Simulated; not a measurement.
# Simulated STM of Au(332)

Aim: Tersoff-Hamann images and vacuum spectra of Au(332).

Main program and level: unnamed code; plane-wave DFT, PBE, built-in PAW, in the first sound run; inputs show where later runs differ.

This is a report of a sequence of runs, with most program output left out.

## (1) The starting structure

The cell holds 21 atoms: 21 Au. Its edges and angles: a = 2.885 Å, b = 13.532 Å, c = 25.699 Å, α = 90.0°, β = 90.0°, γ = 90.0°. Vacuum lies along c.

## (2) Relaxation

The structure is relaxed first, because levels and dipoles at a surface follow the positions of the outer atoms.

The input, input.yaml:

```yaml
crystal:
  lattice:
    - [2.88499567, 0.0, 0.0]
    - [0.0, 13.53182914, 0.0]
    - [0.0, 0.0, 25.6985892273]
  atoms:
    - { symbol: Au, position: [0.5, 0.54545455, 0.3307574562] }
    - { symbol: Au, position: [0.0, 0.72727273, 0.3476817106] }
    - { symbol: Au, position: [0.5, 0.90909091, 0.3646059649] }
    - { symbol: Au, position: [0.0, 0.09090909, 0.3815302193] }
    - { symbol: Au, position: [0.5, 0.27272727, 0.3984544737] }
    - { symbol: Au, position: [0.0, 0.45454545, 0.4153787281] }
    - { symbol: Au, position: [0.5, 0.63636364, 0.4323029825] }
    - { symbol: Au, position: [0.0, 0.81818182, 0.4492272369] }
    - { symbol: Au, position: [0.5, 0.0, 0.4661514912] }
    - { symbol: Au, position: [0.0, 0.18181818, 0.4830757456] }
    - { symbol: Au, position: [0.5, 0.36363636, 0.5] }
    - { symbol: Au, position: [0.0, 0.54545455, 0.5169242544] }
    - { symbol: Au, position: [0.5, 0.72727273, 0.5338485088] }
    - { symbol: Au, position: [0.0, 0.90909091, 0.5507727631] }
    - { symbol: Au, position: [0.5, 0.09090909, 0.5676970175] }
    - { symbol: Au, position: [0.0, 0.27272727, 0.5846212719] }
    - { symbol: Au, position: [0.5, 0.45454545, 0.6015455263] }
    - { symbol: Au, position: [0.0, 0.63636364, 0.6184697807] }
    - { symbol: Au, position: [0.5, 0.81818182, 0.6353940351] }
    - { symbol: Au, position: [0.0, 0.0, 0.6523182894] }
    - { symbol: Au, position: [0.5, 0.18181818, 0.6692425438] }
kpoints:
  mp_grid: { grid: [10, 2, 1] }
hamiltonian:
  xc: pbe
scf:
  occupations: { method: fermi_dirac, width: 0.1 }
  convergence: { dr2_threshold: 1.0e-08 }
efield:
  axis: 3
  dipole_correction: true
  ramp_position: 0.97
  ramp_width: 0.06
relax:
  f_tol: 0.015
  max_steps: 90
  constraints: [{ sites: [0, 1, 2, 3, 4, 5, 6] }]
output:
  write_potential: true
  write_density: true
  volumetric_format: npy
```

Run with:

```bash
$ dft run input.yaml --threads 4 --pin off --max-ram 12288MiB --backend cpu --events-out ev --progress --plain --runs-dir out
```

The job ended after 13 min (4 threads of Arm Neoverse V1, shared host; peak memory 5 GiB).

Step by step:

```csv
step,energy less that of the first step (eV),largest force component (eV/Å)
1,0.0000,0.5742
2,-0.3050,0.2684
3,-0.4474,0.0789
4,-0.4609,0.0310
5,-0.4637,0.0115
6,-0.4640,0.0043
7,-0.4642,0.0038
```

The run keeps the 2 symmetry operations that it works with, so distortions that break them were not tested.

The atoms that moved most (Å):

```csv
atom,dx,dy,dz,length
Au16,0.000,0.265,0.429,0.505
Au17,0.000,0.235,0.353,0.424
Au18,0.000,0.138,0.399,0.423
Au19,0.000,0.058,0.396,0.400
Au20,0.000,-0.022,0.392,0.393
Au14,0.000,0.104,0.230,0.252
Au11,0.000,0.101,0.209,0.232
Au13,0.000,0.085,0.202,0.220
```

This step gave:

| Property | Result |
| --- | --- |
| energy at zero smearing | -276132.1073 eV |
| work function, upper face | 5.156 eV |
| work function, lower face | 5.110 eV |
| dipole along the normal | -0.009954 e·Å |
| step between the vacuum levels | 0.04614 eV |

The relaxation took 7 steps and lowered the energy by 0.46 eV; the largest force on the free atoms ends at 0.0038 eV/Å.

The work function of the upper face is 5.16 eV.

## (3) Band densities for the images

This step: plane-wave DFT, PBE, built-in PAW; Tersoff-Hamann images.

In the Tersoff-Hamann model the current follows the density of the states between the Fermi level and the bias, at the tip's place. That density is a faint tail, so the mesh is dense, empty bands are added and converged tightly, and narrow windows give the spectrum.

The input, input.yaml:

```yaml
crystal:
  lattice:
    - [2.88499567, 0.0, 0.0]
    - [0.0, 13.53182914, 0.0]
    - [0.0, 0.0, 25.6985892273]
  atoms:
    - { symbol: Au, position: [0.5, 0.54545455, 0.3307574562] }
    - { symbol: Au, position: [0.0, 0.72727273, 0.3476817106] }
    - { symbol: Au, position: [0.5, 0.90909091, 0.3646059649] }
    - { symbol: Au, position: [0.0, 0.09090909, 0.3815302193] }
    - { symbol: Au, position: [0.5, 0.27272727, 0.3984544737] }
    - { symbol: Au, position: [0.0, 0.45454545, 0.4153787281] }
    - { symbol: Au, position: [0.5, 0.63636364, 0.4323029825] }
    - { symbol: Au, position: [0.0, 0.8197474538, 0.4543974026] }
    - { symbol: Au, position: [0.5, 0.0043276036, 0.4716197458] }
    - { symbol: Au, position: [0.0, 0.1907094437, 0.4884923298] }
    - { symbol: Au, position: [0.5, 0.3710906807, 0.5081216893] }
    - { symbol: Au, position: [0.0, 0.5534845416, 0.5216473928] }
    - { symbol: Au, position: [0.5, 0.7335651077, 0.541722079] }
    - { symbol: Au, position: [0.0, 0.916795267, 0.5597206747] }
    - { symbol: Au, position: [0.5, 0.1023954673, 0.5734647816] }
    - { symbol: Au, position: [0.0, 0.2923455749, 0.6013341867] }
    - { symbol: Au, position: [0.5, 0.4719249299, 0.6152849186] }
    - { symbol: Au, position: [0.0, 0.6465940022, 0.6340100294] }
    - { symbol: Au, position: [0.5, 0.8224706634, 0.6508069327] }
    - { symbol: Au, position: [0.0, -0.0016434256, 0.6675692541] }
    - { symbol: Au, position: [0.5, 0.1766536046, 0.6765392112] }
kpoints:
  mp_grid: { grid: [20, 6, 1] }
hamiltonian:
  xc: pbe
scf:
  occupations: { method: fermi_dirac, width: 0.05 }
  convergence: { dr2_threshold: 1.0e-09 }
  n_extra_bands: 39
efield:
  axis: 3
  dipole_correction: true
  ramp_position: 0.97
  ramp_width: 0.06
output:
  band_densities:
    - { e_range: [-0.1, 0] }
    - { e_range: [-0.5, 0] }
    - { e_range: [-1.0, 0] }
    - { e_range: [0, 0.1] }
    - { e_range: [0, 0.5] }
    - { e_range: [0, 1.0] }
    - { e_range: [-2.0, -1.8] }
    - { e_range: [-1.8, -1.6] }
    - { e_range: [-1.6, -1.4] }
    - { e_range: [-1.4, -1.2] }
    - { e_range: [-1.2, -1.0] }
    - { e_range: [-1.0, -0.8] }
    - { e_range: [-0.8, -0.6] }
    - { e_range: [-0.6, -0.4] }
    - { e_range: [-0.4, -0.2] }
    - { e_range: [-0.2, 0.0] }
    - { e_range: [0.0, 0.2] }
    - { e_range: [0.2, 0.4] }
    - { e_range: [0.4, 0.6] }
    - { e_range: [0.6, 0.8] }
    - { e_range: [0.8, 1.0] }
    - { e_range: [1.0, 1.2] }
    - { e_range: [1.2, 1.4] }
    - { e_range: [1.4, 1.6] }
    - { e_range: [1.6, 1.8] }
    - { e_range: [1.8, 2.0] }
  band_residual_tolerance: 0.0001
  dos: { projected: true, e_range: [-5, 4] }
  write_potential: true
  write_density: true
  volumetric_format: npy
```

Elapsed: 13 min, on 4 threads; peak memory 11 GiB; 52 min of CPU time.

This step gave:

```yaml
energy_at_zero_smearing: -276132.1664 eV
work_function_upper_face: 5.179 eV
work_function_lower_face: 5.132 eV
dipole_along_the_normal: -0.01022 e·Å
decay_constant_at_minus_0p1_v: 1.218 Å⁻¹
decay_constant_at_minus_0p5_v: 1.227 Å⁻¹
decay_constant_at_minus_1_v: 1.246 Å⁻¹
decay_constant_at_plus_0p1_v: 1.218 Å⁻¹
decay_constant_at_plus_0p5_v: 1.184 Å⁻¹
decay_constant_at_plus_1_v: 1.154 Å⁻¹
step_between_the_vacuum_levels: 0.04738 eV
```

Tip height over the top atom over a1 and a2. Constant current at the density 5.882e-08 e/Å^3, sample bias +0.1 V.

Values in Å, 12 rows by 16 columns, each cell a mean:
```
5.18 5.18 5.18 5.18 5.18 5.18 5.18 5.18 5.18 5.18 5.18 5.18 5.18 5.18 5.18 5.18
4.98 4.98 4.98 4.98 4.97 4.98 4.97 4.97 4.97 4.97 4.97 4.97 4.97 4.98 4.98 4.98
4.74 4.74 4.74 4.74 4.74 4.74 4.74 4.74 4.74 4.74 4.74 4.74 4.74 4.74 4.74 4.74
4.53 4.53 4.53 4.54 4.54 4.54 4.54 4.54 4.54 4.54 4.54 4.54 4.54 4.54 4.54 4.53
4.39 4.39 4.39 4.39 4.39 4.39 4.39 4.38 4.38 4.38 4.39 4.39 4.39 4.39 4.39 4.39
4.25 4.25 4.25 4.25 4.25 4.25 4.25 4.25 4.25 4.25 4.25 4.25 4.25 4.25 4.25 4.25
4.25 4.25 4.25 4.25 4.25 4.25 4.25 4.25 4.25 4.25 4.25 4.25 4.25 4.25 4.25 4.25
4.62 4.62 4.62 4.63 4.63 4.63 4.63 4.63 4.63 4.63 4.63 4.63 4.63 4.63 4.62 4.62
5.04 5.04 5.04 5.04 5.04 5.05 5.05 5.05 5.05 5.05 5.05 5.05 5.04 5.04 5.04 5.04
5.27 5.27 5.27 5.27 5.27 5.28 5.28 5.28 5.28 5.28 5.28 5.28 5.27 5.27 5.27 5.27
5.34 5.34 5.34 5.34 5.34 5.34 5.34 5.35 5.35 5.35 5.34 5.34 5.34 5.34 5.34 5.34
5.30 5.30 5.30 5.30 5.30 5.30 5.30 5.30 5.30 5.30 5.30 5.30 5.30 5.30 5.30 5.30
```
Columns: a1 from 0 to 0.95; rows upwards: a2 from 0 to 0.958.

Tip height over the top atom over a1 and a2. Constant current at the density 5.157e-07 e/Å^3, sample bias +0.5 V.

Ten even steps from '_' (4.04 Å) to '@' (5.39 Å):
```
%%%%%%%%%%%%%%%%%%%%%%%%%%%%%%%%%%%%%%%%
########################################
****************************************
++++++++++++++++++++++++++++++++++++++++
========================================
------==============================----
----------------------------------------
::::::::::::::::::::::::::::::::::::::::
........................................
________________________________________
________________________________________
________________________________________
________________________________________
........................................
--------==========================------
++++++++++**********************++++++++
########################################
%%%%%%%%%%%%%%%%%%%%%%%%%%%%%%%%%%%%%%%%
@@@@@@@@@@@@@@@@@@@@@@@@@@@@@@@@@@@@@@@@
@@@@@@@@@@@@@@@@@@@@@@@@@@@@@@@@@@@@@@@@
@@@@@@@@@@@@@@@@@@@@@@@@@@@@@@@@@@@@@@@@
@@@@@@@@@@@@@@@@@@@@@@@@@@@@@@@@@@@@@@@@
@@@@@@@@@@@@@@@@@@@@@@@@@@@@@@@@@@@@@@@@
%%%%%%%%%%%%%%%%%%%%%%%%%%%%%%%%%%%%%%%%
```
Columns: a1 from 0 to 0.95; rows upwards: a2 from 0 to 0.958.

Tip height over the top atom over a1 and a2. Constant current at the density 7.849e-08 e/Å^3, sample bias -0.1 V.

Values in Å, 12 rows by 16 columns, each cell a mean:
```
5.06 5.06 5.06 5.06 5.06 5.06 5.05 5.05 5.05 5.05 5.05 5.06 5.06 5.06 5.06 5.06
4.71 4.71 4.71 4.71 4.71 4.71 4.71 4.71 4.71 4.71 4.71 4.71 4.71 4.71 4.71 4.71
4.26 4.26 4.27 4.27 4.27 4.27 4.27 4.28 4.28 4.28 4.27 4.27 4.27 4.27 4.27 4.26
3.99 3.99 3.99 3.99 3.99 3.99 4.00 4.00 4.00 4.00 4.00 3.99 3.99 3.99 3.99 3.99
3.98 3.98 3.98 3.98 3.97 3.97 3.97 3.97 3.97 3.97 3.97 3.97 3.97 3.98 3.98 3.98
3.99 3.99 3.99 3.99 3.99 3.99 3.99 3.99 3.99 3.99 3.99 3.99 3.99 3.99 3.99 3.99
4.21 4.21 4.21 4.22 4.22 4.22 4.22 4.22 4.22 4.22 4.22 4.22 4.22 4.22 4.21 4.21
4.78 4.78 4.78 4.78 4.78 4.78 4.78 4.78 4.78 4.78 4.78 4.78 4.78 4.78 4.78 4.78
5.21 5.21 5.21 5.21 5.21 5.21 5.21 5.21 5.21 5.21 5.21 5.21 5.21 5.21 5.21 5.21
5.39 5.39 5.40 5.40 5.40 5.40 5.40 5.40 5.40 5.40 5.40 5.40 5.40 5.40 5.39 5.39
5.39 5.39 5.39 5.39 5.40 5.40 5.40 5.40 5.40 5.40 5.40 5.40 5.40 5.40 5.39 5.39
5.27 5.27 5.27 5.27 5.27 5.27 5.27 5.27 5.27 5.27 5.27 5.27 5.27 5.27 5.27 5.27
```
Columns: a1 from 0 to 0.95; rows upwards: a2 from 0 to 0.958.

Tip height over the top atom over a1 and a2. Constant current at the density 4.442e-05 e/Å^3, sample bias -0.5 V.

Values in Å, 12 rows by 16 columns, each cell a mean:
```
3.09 3.09 3.09 3.08 3.07 3.07 3.06 3.05 3.05 3.06 3.06 3.07 3.07 3.08 3.09 3.09
2.78 2.78 2.78 2.79 2.79 2.79 2.79 2.79 2.79 2.79 2.79 2.79 2.79 2.79 2.78 2.78
2.54 2.55 2.55 2.56 2.57 2.58 2.59 2.59 2.59 2.59 2.58 2.58 2.57 2.56 2.55 2.54
2.39 2.39 2.39 2.39 2.39 2.39 2.39 2.39 2.39 2.39 2.39 2.39 2.39 2.39 2.39 2.39
2.27 2.27 2.26 2.26 2.25 2.24 2.23 2.23 2.23 2.23 2.23 2.24 2.25 2.26 2.26 2.27
2.06 2.06 2.06 2.06 2.05 2.05 2.05 2.05 2.05 2.05 2.05 2.05 2.05 2.06 2.06 2.06
1.92 1.92 1.93 1.94 1.94 1.95 1.96 1.96 1.96 1.96 1.96 1.95 1.94 1.93 1.93 1.92
2.43 2.43 2.44 2.45 2.46 2.47 2.48 2.48 2.49 2.48 2.48 2.47 2.46 2.45 2.44 2.43
3.13 3.13 3.14 3.14 3.15 3.16 3.17 3.17 3.18 3.17 3.17 3.16 3.15 3.14 3.14 3.13
3.40 3.41 3.41 3.42 3.43 3.43 3.44 3.44 3.45 3.44 3.44 3.43 3.43 3.42 3.41 3.41
3.39 3.39 3.39 3.40 3.40 3.40 3.41 3.41 3.41 3.41 3.41 3.40 3.40 3.40 3.39 3.39
3.28 3.28 3.27 3.27 3.27 3.26 3.26 3.26 3.26 3.26 3.26 3.26 3.27 3.27 3.27 3.28
```
Columns: a1 from 0 to 0.95; rows upwards: a2 from 0 to 0.958.

Density over a1 and a2. Constant height 5 Å over the top atom, sample bias -0.5 V.

Values in units of 1e-7 e/Å³, 12 rows by 16 columns, each cell a mean:
```
4.1 4.1 4.1 4.1 4.1 4.1 4.0 4.0 4.0 4.0 4.0 4.1 4.1 4.1 4.1 4.1
2.1 2.1 2.1 2.1 2.1 2.1 2.1 2.1 2.1 2.1 2.1 2.1 2.1 2.1 2.1 2.1
1.1 1.1 1.1 1.1 1.1 1.1 1.1 1.1 1.1 1.1 1.1 1.1 1.1 1.1 1.1 1.1
0.6 0.6 0.6 0.6 0.6 0.6 0.6 0.6 0.6 0.6 0.6 0.6 0.6 0.6 0.6 0.6
0.5 0.5 0.5 0.5 0.5 0.5 0.5 0.5 0.5 0.5 0.5 0.5 0.5 0.5 0.5 0.5
0.4 0.4 0.4 0.4 0.4 0.4 0.4 0.4 0.4 0.4 0.4 0.4 0.4 0.4 0.4 0.4
0.6 0.6 0.6 0.6 0.6 0.6 0.6 0.6 0.6 0.6 0.6 0.6 0.6 0.6 0.6 0.6
1.9 1.9 1.9 1.9 1.9 2.0 2.0 2.0 2.0 2.0 2.0 2.0 1.9 1.9 1.9 1.9
5.0 5.0 5.1 5.1 5.1 5.1 5.1 5.1 5.1 5.1 5.1 5.1 5.1 5.1 5.1 5.0
8.2 8.2 8.2 8.2 8.2 8.3 8.3 8.3 8.3 8.3 8.3 8.3 8.2 8.2 8.2 8.2
8.4 8.4 8.4 8.4 8.4 8.5 8.5 8.5 8.5 8.5 8.5 8.4 8.4 8.4 8.4 8.4
6.4 6.4 6.4 6.4 6.4 6.4 6.4 6.4 6.4 6.4 6.4 6.4 6.4 6.4 6.4 6.4
```
Columns: a1 from 0 to 0.95; rows upwards: a2 from 0 to 0.958.

Local density of states 4 A over the top atom against energy, zero at the Fermi level; values in e/(Å³ eV):

```csv
energy (eV),mean over the cell,over Au (atom 21)
-1.90,2.5e-6,8.9e-6
-1.70,2.4e-6,9.0e-6
-1.50,2.9e-6,9.6e-6
-1.30,2.7e-6,8.6e-6
-1.10,2.4e-6,6.3e-6
-0.90,5.0e-6,1.2e-5
-0.70,6.0e-6,1.5e-5
-0.50,6.6e-6,1.9e-5
-0.30,5.6e-6,1.4e-5
-0.10,1.0e-5,3.2e-5
-0.05,9.2e-6,2.9e-5
0.05,6.9e-6,1.6e-5
0.10,1.1e-5,3.2e-5
0.30,1.1e-5,2.9e-5
0.50,1.6e-5,4.9e-5
0.70,1.8e-5,4.7e-5
0.90,1.4e-5,3.6e-5
1.10,2.4e-5,7.2e-5
1.30,1.7e-5,5.1e-5
1.50,3.1e-5,9.5e-5
1.70,1.8e-5,4.5e-5
1.90,3.5e-5,1.2e-4
```

States from -0.1 to 0 eV. The planar mean of the window's density by height over the top atom:

```csv
height over the top atom (Å),planar mean of the window's density (e/Å³)
1.50,2.8e-4
1.75,1.7e-4
2.00,1.0e-4
2.25,5.7e-5
2.50,3.3e-5
2.75,1.8e-5
3.00,1.0e-5
3.25,5.6e-6
3.50,3.1e-6
3.75,1.7e-6
4.00,9.2e-7
4.25,5.0e-7
4.50,2.7e-7
4.75,1.5e-7
5.00,7.8e-8
5.25,4.2e-8
5.50,2.3e-8
5.75,1.2e-8
6.00,6.7e-9
6.25,3.6e-9
6.50,2.0e-9
6.75,1.1e-9
```

Projected DOS per atom over height of the atomic layer and energy from the Fermi level. Layers: Au2 Au2 Au2 Au Au2 Au Au2 Au Au2 Au2 Au2 Au2 from below.

Ten even steps from '0' (0.09 states/eV) to '9' (3.26 states/eV), each cell a mean:
```
000000000000
000000000000
000000000000
000000000000
000000000000
000000000000
000000000000
000000000000
000000000000
000000000000
000000000000
000000000000
000000000000
232211112223
977888788668
997556555899
787555655788
887455666788
776455654777
887777677776
566676667765
447566777656
```
Columns: height of the atomic layer (Å) from 8.72 to 17.3 (not evenly spaced); rows upwards: energy from the Fermi level (eV) from -4.97 to 3.92.

Band density in the cb plane at fractional x = 0.500, with atoms of Au within 0.2 Å of it.

Ten steps, logarithmic in the rise over the least value, from '0' (0.00 × 1e-2 Å⁻³) to '9' (1.13 × 1e-2 Å⁻³), each cell a mean:
```
00124566775446788765444443345555543210000000
00134677997434566544334443344554432110000000
00124578986423444433344432467754432100000000
00123456764223443333444333579975432100000000
01223444443234433445565433579977532100000000
01234455443344444467887544578766431000000000
12334555544556544567998644455554321000000000
12344444445678764456775434455543210000000000
23455543346889875445554334555543210000000000
24567776435688764444443334555543210000000000
35677897633455443334443345655543210000000000
34677777533344433444442467876643210000000000
23566765433444444455443478977653210000000000
12344544444444445577554468867643110000000000
01122233445544457898754456665432100000000000
00011234566765456788764444444322111000000000
00001346778865445676554444433333332100000000
00012346779985334555444444434566654211000000
00012345668764334444333444335777765421000000
00012345555543344443445655336898776431000000
00012345555543344444577876535788775421000000
00012345565544455544689987643456654321000000
00012345555445677655567876544445443211000000
00113455555446899875455555445555543210000000
```
Columns run along c (16.0 Å, from fractional 0.25 to 0.87 of the cell), rows up along b (13.5 Å). Atoms in or near the plane, at fractional coordinates: Au at (0.33, 0.55), Au at (0.36, 0.91), Au at (0.40, 0.27), Au at (0.43, 0.64), Au at (0.47, 0.00), Au at (0.51, 0.37), Au at (0.54, 0.73), Au at (0.57, 0.10), Au at (0.62, 0.47), Au at (0.65, 0.82), Au at (0.68, 0.18).

Band density in the cb plane at fractional x = 0.500, with atoms of Au within 0.2 Å of it.

Values in units of 1e-2 Å⁻³, 13 rows by 16 columns, each cell a mean:
```
0.0 0.4 1.5 2.2 0.4 1.6 1.0 0.3 0.4 0.3 0.4 0.5 0.2 0.0 0.0 0.0
0.0 0.4 2.0 2.4 0.2 0.4 0.3 0.3 0.3 0.4 2.1 0.7 0.1 0.0 0.0 0.0
0.1 0.3 0.5 0.3 0.3 0.3 0.4 1.0 0.6 0.7 3.6 1.1 0.1 0.0 0.0 0.0
0.1 0.4 0.6 0.4 0.6 0.5 0.8 3.1 1.4 0.4 0.7 0.4 0.1 0.0 0.0 0.0
0.2 0.5 0.4 0.5 2.8 2.1 0.4 0.7 0.5 0.4 0.6 0.3 0.0 0.0 0.0 0.0
0.4 1.5 3.0 0.4 1.1 0.6 0.3 0.4 0.3 0.7 0.6 0.2 0.0 0.0 0.0 0.0
0.3 1.5 1.6 0.3 0.4 0.3 0.4 0.4 0.5 3.3 1.2 0.2 0.0 0.0 0.0 0.0
0.1 0.3 0.4 0.4 0.4 0.5 1.7 1.0 0.5 1.8 0.9 0.2 0.0 0.0 0.0 0.0
0.0 0.1 0.4 1.2 1.1 0.5 2.2 1.4 0.4 0.4 0.3 0.2 0.1 0.0 0.0 0.0
0.0 0.1 0.6 2.6 2.2 0.2 0.5 0.4 0.3 0.4 0.6 1.1 0.4 0.0 0.0 0.0
0.0 0.1 0.4 0.8 0.5 0.3 0.4 0.3 0.8 0.4 1.8 2.9 0.9 0.1 0.0 0.0
0.0 0.1 0.4 0.6 0.4 0.5 0.4 1.2 3.4 1.3 0.6 1.2 0.5 0.1 0.0 0.0
0.0 0.1 0.5 0.5 0.6 2.4 1.8 0.5 1.1 0.5 0.4 0.5 0.2 0.0 0.0 0.0
```
Columns run along c (16.0 Å, from fractional 0.25 to 0.87 of the cell), rows up along b (13.5 Å). Atoms in or near the plane, at fractional coordinates: Au at (0.33, 0.55), Au at (0.36, 0.91), Au at (0.40, 0.27), Au at (0.43, 0.64), Au at (0.47, 0.00), Au at (0.51, 0.37), Au at (0.54, 0.73), Au at (0.57, 0.10), Au at (0.62, 0.47), Au at (0.65, 0.82), Au at (0.68, 0.18).

[end of part 1 of 2]

[Logs are printed without paths, hosts, clocks, repeated set-up lines and the standing remarks that a program may print on its own settings, such as how far it seeks lower states.]

[Hosts, paths, dates, database ids (printed as entryN), source tags and the programs' standing remarks are cut or masked in the printed files.]
